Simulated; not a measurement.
# One crystal, many levels of theory: SiSe2 (1T monolayer), part 2 of 2

What gap does each level of theory give for SiSe2 (1T monolayer), and in what time?

Density functionals, hybrids and G0W0, plane waves, PAW. Known limits of the many-body steps: finite bands, screening cutoff and k mesh; no spin-orbit coupling in G0W0; screening cutoff under 40 eV in some runs; crude mesh.

So far. Step 5 (PBE0 on the 6×6×1 mesh): Over mesh and listed points the gap is 1.794 eV, from k = (0.150, 0.000, 0.000) to k = (0.500, 0.000, 0.000). The least direct gap found is 2.473 eV, at k = (0.500, 0.000, 0.000). On the 6×6×1 mesh alone the same run gives 1.809 eV, so that mesh misses an edge of PBE0: 1.809 − 1.794 = +0.015 eV. PBE0 against HSE06: 1.794 − 1.122 = +0.672 eV, with the same mesh, files and cutoff, and both edges at the same k points.

In doubt: masses and optical values from hybrid runs of this build are listed as unsure (step 7), which bears on the screening that GW takes from such a start.

## Step 7: G0W0@HSE06, 6×6×1 mesh, 277 empty bands, screening to 54 eV, PAW set soft_1 files

This step: G0W0 on HSE06, plane waves, PAW; PAW set soft_1.

input.yaml

```yaml
crystal:
  lattice:
    - [3.5082383166, 0.0, 0.0]
    - [-1.7541191583, 3.0382235047, 0.0]
    - [0.0, 0.0, 28.9]
  atoms:
    - { symbol: Si, position: [0.0, 0.0, 0.5] }
    - { symbol: Se, position: [0.3333333333, 0.6666666667, 0.5496987747] }
    - { symbol: Se, position: [0.6666666667, 0.3333333333, 0.4503012253] }
  periodic: [true, true, false]
kpoints:
  mp_grid: { grid: [6, 6, 1] }
hamiltonian:
  xc: hse06
  pseudopotentials: { kind: paw, paw: { folder: soft_1 } }
scf:
  occupations: { method: fixed }
gw:
  n_empty_bands: 277
  ecut_chi: 54.0
  qp_bands: [v2, c2]
  qp_kpoints: band_edges
  screening: { model: contour_deformation }
```

The run is started by

```console
> dft run input.yaml --threads 4 --pin off --max-ram 17510MiB --backend cpu --events-out ev --progress --plain --runs-dir out
```

Numbers of over 12 decimals in the logs are rounded to 6 here.

The log of the run:

```text
[...]
Crystal: 3 atoms, lattice volume = 308.040 Å³
Basis set: ecut = 420 eV, 5971 PW (Γ)
Bands: 22, of which v1, the nominal top of the filled ones, is band 18 counted from 1 (17 counted from 0)
Symmetry: 12 space group operations
[...]
k-points: 7 of 36
[...]
SCF iter   6: F=-11574.967459 eV  HF=-11574.967457 eV  |F-HF|=2.41e-6  |Δ(HF+E_count)|=   8.88e-7  Δρ=6.94e-5  dr2=7.01e-6  ethr=2.96e-7  ⟨swp⟩=3.1  Hψ=393  notcnv=0
[...]
1    19     -2.6599    -9.9267    -3.2656   -13.8648  0.7797    -1.9792    -1.9874  root
     1    20     -1.1686    -6.9174    -3.1786   -10.5857  0.8096    -0.6755    -0.6789  root
[...]
6    17     -7.5187   -16.9396     1.9037   -14.8927  0.7643    -7.6626    -7.6621  root
     6    18     -7.5187   -16.9396     1.9037   -14.8927  0.7643    -7.6626    -7.6621  root
     6    19     -3.3643    -9.4327    -3.0320   -13.1032  0.7843    -2.7181    -2.7258  root
     6    20      0.2917    -7.1253    -3.6792   -11.3004  0.7886     0.7943     0.7875  root
[key lines of the parts left out:]
Free energy (F): -11578.414254 eV
Fermi energy:    -6.184178 eV
```

The job ended after 4.5 min (4 threads of Arm Neoverse V1, shared host; peak memory 3.7 GiB; 17 min of CPU time).

This step gave:

| Property | Result |
| --- | --- |
| bands summed | 295 |
| plane waves in the screening matrix | 275 |
| G0W0 gap over the corrected points | 1.805 eV |
| k of the valence top | 0, 0.1667, 0 |
| k of the conduction bottom | 0, -0.5, 0 |
| starting gap on the mesh | 1.135 eV |
| Z at the valence top | 0.7817 |
| Z at the conduction bottom | 0.7939 |
| least direct G0W0 gap over the corrected points | 2.482 eV |

Over 5 of 7 irreducible mesh points the G0W0 gap is 1.805 eV, from k = (0.000, 0.167, 0.000) to k = (0.000, -0.500, 0.000). The HSE06 gap of this run on the mesh is 1.135 eV. The two states that bound the G0W0 gap lie that far apart at the start, so the correction of the gap is 1.805 − 1.135 = +0.670 eV. G0W0@HSE06 against G0W0@PBE with 295 bands (a further run, in the table below): 1.805 − 1.411 = +0.394 eV, with the same mesh, files and cutoffs, and both edges at the same k points.

## Step 8: All levels together

Each gap is the least one over the points named; times are wall times on shared hosts, not benchmarks. A G0W0 time includes the run's own self-consistent start. Runs with listed points see these and the mesh alone, so an edge that moves elsewhere is missed. Rows marked * are further runs, not shown as steps, whose inputs differ from the G0W0 step on the same start in the columns given; solver thresholds can differ too. Symmetry makes (0.500, 0.000, 0.000) and (0.000, -0.500, 0.000) one point.

| level | mesh | files, cutoff | bands summed, screening | points | gap (eV) | valence top | conduction bottom | least direct gap (eV) | time |
| --- | --- | --- | --- | --- | --- | --- | --- | --- | --- |
| PBE | 6×6×1 | soft_1 PAW, 420 eV | - | mesh and path | 0.478 | (0.150, 0.000, 0.000) | (0.500, 0.000, 0.000) | 1.087 | 2.6 s |
| PBE+SOC | 9×9×1 | soft_1 PAW, 420 eV | - | mesh and path | 0.484 | (0.150, 0.000, 0.000) | (0.500, 0.000, 0.000) | 1.076 | 33 s |
| HSE06 | 6×6×1 | soft_1 PAW, 420 eV | - | mesh and listed points | 1.122 | (0.150, 0.000, 0.000) | (0.500, 0.000, 0.000) | 1.783 | 54 s |
| PBE0 | 6×6×1 | soft_1 PAW, 420 eV | - | mesh and listed points | 1.794 | (0.150, 0.000, 0.000) | (0.500, 0.000, 0.000) | 2.473 | 52 s |
| G0W0@PBE* | 6×6×1 | soft_1 PAW, 420 eV | 116, 27 eV | 5 of 7 irreducible mesh points | 1.304 | (0.000, 0.167, 0.000) | (0.000, -0.500, 0.000) | 1.983 | 17 s |
| G0W0@PBE* | 6×6×1 | soft_1 PAW, 420 eV | 295, 54 eV | 5 of 7 irreducible mesh points | 1.411 | (0.000, 0.167, 0.000) | (0.000, -0.500, 0.000) | 2.063 | 61 s |
| G0W0@PBE | 6×6×1 | soft_1 PAW, 420 eV | 615, 90 eV | 5 of 7 irreducible mesh points | 1.526 | (0.000, 0.167, 0.000) | (0.000, -0.500, 0.000) | 2.153 | 4.6 min |
| G0W0@PBE* | 6×6×1 | soft_1 PAW, 420 eV | 1115, 135 eV | 5 of 7 irreducible mesh points | 1.594 | (0.000, 0.167, 0.000) | (0.000, -0.500, 0.000) | 2.205 | 17 min |
| G0W0@PBE* | 9×9×1 | soft_1 PAW, 420 eV | 295, 54 eV | 10 of 12 irreducible mesh points | 1.550 | (0.000, 0.111, 0.000) | (0.000, 0.444, 0.000) | 2.182 | 3.4 min |
| G0W0@PBE* | 3×3×1 | soft_1 PAW, 420 eV | 295, 54 eV | 2 of 3 irreducible mesh points | 2.076 | Γ | (0.000, 0.333, 0.000) | 2.142 | 15 s |
| G0W0@HSE06 | 6×6×1 | soft_1 PAW, 420 eV | 295, 54 eV | 5 of 7 irreducible mesh points | 1.805 | (0.000, 0.167, 0.000) | (0.000, -0.500, 0.000) | 2.482 | 4.5 min |

## Step 9: Results

- PBE, over mesh and path: 0.478 eV
- PBE+SOC, over mesh and path: 0.484 eV
- HSE06, over mesh and listed points: 1.122 eV
- PBE0, over mesh and listed points: 1.794 eV
- G0W0@PBE (615 bands, 6×6×1), over 5 of 7 irreducible mesh points: 1.526 eV
- G0W0@HSE06, over 5 of 7 irreducible mesh points: 1.805 eV
- known limits: finite bands, screening cutoff and k mesh; no spin-orbit coupling in G0W0; screening cutoff under 40 eV in some runs; crude mesh

In words: The rows run from 0.478 eV (PBE) to 2.076 eV (G0W0@PBE (295 bands, 3×3×1)). They differ in mesh, bands and screening cutoff of G0W0 and the points over which the gap was sought as well as in level, so only pairs that share these are like for like. HSE06 against PBE: 1.122 − 0.478 = +0.644 eV, with the same mesh, files and cutoff, and both edges at the same k points. PBE0 against HSE06: 1.794 − 1.122 = +0.672 eV, with the same mesh, files and cutoff, and both edges at the same k points. G0W0@HSE06 against G0W0@PBE with 295 bands: 1.805 − 1.411 = +0.394 eV, with the same mesh, files and cutoffs, and both edges at the same k points. G0W0@PBE (615 bands, 6×6×1) moves the gap of its own start on the mesh by 1.526 − 0.490 = +1.036 eV, between the same two levels. Over mesh and path, PBE puts the valence top at k = (0.150, 0.000, 0.000), where no G0W0 correction was computed. The G0W0 gap over the whole zone is therefore not known from this run; at its settings it can only be equal to or under the 1.526 eV found, and no correction is carried over from another point. For the start itself the gap is 0.478 eV over mesh and path and 0.490 eV on the mesh of the G0W0 run. G0W0@HSE06 moves the gap of its own start on the mesh by 1.805 − 1.135 = +0.670 eV, between the same two levels. Over mesh and listed points, HSE06 puts the valence top at k = (0.150, 0.000, 0.000), where no G0W0 correction was computed. The G0W0 gap over the whole zone is therefore not known from this run; at its settings it can only be equal to or under the 1.805 eV found, and no correction is carried over from another point. For the start itself the gap is 1.122 eV over mesh and listed points and 1.135 eV on the mesh of the G0W0 run. What spin-orbit coupling does to the G0W0 levels was not computed, so no sum with the G0W0 gap is formed. For G0W0@PBE: from 116 bands and 27 eV to 1115 bands and 135 eV the gap moves by 1.594 − 1.304 = +0.290 eV (rung by rung 1.304, 1.411, 1.526, 1.594 eV); bands and screening cutoff rise together, so their parts are not told apart. A line in one over the bands through the two highest rungs gives 1.594 + (1.594 − 1.526) × 615 / (1115 − 615) = 1.678 eV, and through the pair below 1.526 + (1.526 − 1.411) × 295 / (615 − 295) = 1.632 eV. The two differ by 0.046 eV, not under the 0.030 eV asked, so the law does not hold well over these rungs and the limit is not known. The other G0W0 rows are shown at one basis each (295 bands), so their distance from the limit is not known here. With the 9×9×1 mesh in place of the 6×6×1 mesh and all else as in the G0W0@PBE row with 295 bands, the gap differs by 1.550 − 1.411 = +0.139 eV, and that of the start by 0.571 − 0.490 = +0.081 eV; an edge lies at another k point, so this need not be the shift of one pair of states. With the 3×3×1 mesh in place of the 6×6×1 mesh and all else as in the G0W0@PBE row with 295 bands, the gap differs by 2.076 − 1.411 = +0.665 eV, and that of the start by 1.473 − 0.490 = +0.983 eV; an edge lies at another k point, so this need not be the shift of one pair of states. The G0W0 runs are scalar-relativistic. G0W0 is shown with one set of atomic data (soft_1 PAW), so the error from the files is not known here. A screening cutoff under 40 eV is crude: G0W0@PBE with 116 bands at 27 eV. The 3×3×1 mesh is crude for this cell: the images of its supercell lie only 11 Å apart.

[Paths, hosts, dates, memory and timing lines, banners, echoed tables and standing remarks are left out of the program output.]

[Logs are printed without paths, hosts, clocks, repeated set-up lines and the standing remarks that a program may print on its own settings, such as how far it seeks lower states.]

[Runs of the session that timed out or met a known fault of the program may be left out.]

[Cells called generated may have been cut or substituted from an entry of the Crystallography Open Database or the Materials Project.]

[Hosts, paths, dates, database ids (printed as entryN), source tags and the programs' standing remarks are cut or masked in the printed files.]
